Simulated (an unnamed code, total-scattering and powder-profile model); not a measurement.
**CrCoO2: G(r) from the structure**

Space group R-3m (no. 166), a = 2.8913 Å, c = 17.1507 Å.

```
site  atom    x    y       z
  3a    Co    0    0       0
  3b    Cr  2/3  1/3     5/6
  6c     O    0    0  0.8932
```

A made-up structure: cell and coordinates come from a PBEsol relaxation of a made-up starting structure.

G(r) = 4πr[ρ(r) − ρ₀] is calculated in real space: each pair gives a Gaussian of variance (Ui + Uj)(1 − δ₂/r² + Qbroad²r²) and weight bi bj/⟨b⟩², damped by exp(−(Qdamp r)²/2) and cut at Qmax. Settings: X-ray weights (bi = Z), Uiso Co 0.0105, Cr 0.0113, O 0.0128 Å², Qmax 24 Å⁻¹, Qdamp 0.03 Å⁻¹, Qbroad 0.02 Å⁻¹, δ₂ 1 Å², r up to 20.0 Å.

Predict G(r) up to 20 Å.

| maximum (Å) | G (Å⁻²) | heaviest pairs near it |
| --- | --- | --- |
| 1.92 | 1.7 | Cr–O 1.960 Å, 6 per Cr on average; Co–O 1.831 Å, 2 per Co on average |
| 2.89 | 4.2 | Co–Co 2.891 Å, 6 per Co on average; Cr–Cr 2.891 Å, 6 per Cr on average; O–O 2.891 Å, 6 per O on average |
| 3.36 | 5.9 | Co–Cr 3.310 Å, 6 per Co on average; Co–O 3.422 Å, 12 per Co on average |

Weights bi bj/⟨b⟩² an atom pair: Co–Co 2.60, Co–Cr 2.31, Co–O 0.77, Cr–Cr 2.05, Cr–O 0.68, O–O 0.23.

Further pairs under 3.3 Å, not among the heaviest above: O–O 2.647 Å, 3 per O.

Maxima of clear prominence from the shortest distance on, r in Å (G in Å⁻²): 1.92 (1.7), 2.89 (4.2), 3.36 (5.9), 4.41 (1.5), 5.21 (5.0), 5.91 (3.2), 6.64 (2.3), 7.25 (3.4), 7.74 (4.3), 8.32 (-0.3), 8.81 (2.3), 9.21 (1.1), 10.45 (6.6), 11.56 (4.3), 12.25 (2.4), 13.34 (6.4), 14.48 (3.0), 15.26 (4.0), 16.15 (0.4), 16.79 (-0.3), 17.53 (5.8), 18.57 (1.0), 19.50 (1.2).

Partial contributions at the maxima (each with its share of the baseline):

| r (Å) | Co-Co | Co-Cr | Co-O | Cr-Cr | Cr-O | O-O |
| --- | --- | --- | --- | --- | --- | --- |
| 1.90 | -0.4 | -0.7 | 0.7 | -0.3 | 2.4 | -0.1 |
| 2.90 | 3.4 | -0.9 | -0.7 | 2.5 | -0.6 | 0.5 |
| 3.35 | -0.6 | 4.5 | 2.5 | -0.5 | 0.3 | -0.2 |
| 4.40 | -0.9 | 2.8 | -0.3 | -0.7 | 0.7 | -0.2 |
| 5.20 | -0.1 | 4.7 | 1.4 | -0.1 | -0.7 | -0.2 |
| 5.90 | 1.8 | -2.0 | 1.8 | 1.4 | 0.1 | 0.1 |
| 6.65 | 0.3 | 3.2 | -1.5 | 0.2 | 0.1 | 0.0 |
| 7.25 | 1.5 | 0.0 | -0.2 | 1.1 | 0.9 | 0.1 |
| 7.75 | 0.7 | 1.5 | 2.0 | 0.5 | -0.5 | 0.0 |
| 8.30 | 1.0 | -2.7 | 0.2 | 0.7 | 0.3 | 0.1 |
| 8.80 | 0.3 | 0.2 | 0.5 | 0.2 | 1.0 | 0.0 |
| 9.20 | 0.3 | 2.6 | -1.3 | 0.2 | -0.8 | 0.0 |

Cost of the run (unnamed code, cell relaxation, PBEsol, spin-polarised, CrCoO2, 4 atoms, k-mesh 11×11×11, cutoff 420 eV): 51 s of wall time on 4 threads of Intel Xeon Platinum 8488C (Sapphire Rapids), shared host.

[Logs are printed without paths, hosts, clocks, repeated set-up lines and the standing remarks that a program may print on its own settings, such as how far it seeks lower states.]

[A formula made up here can match a known compound.]
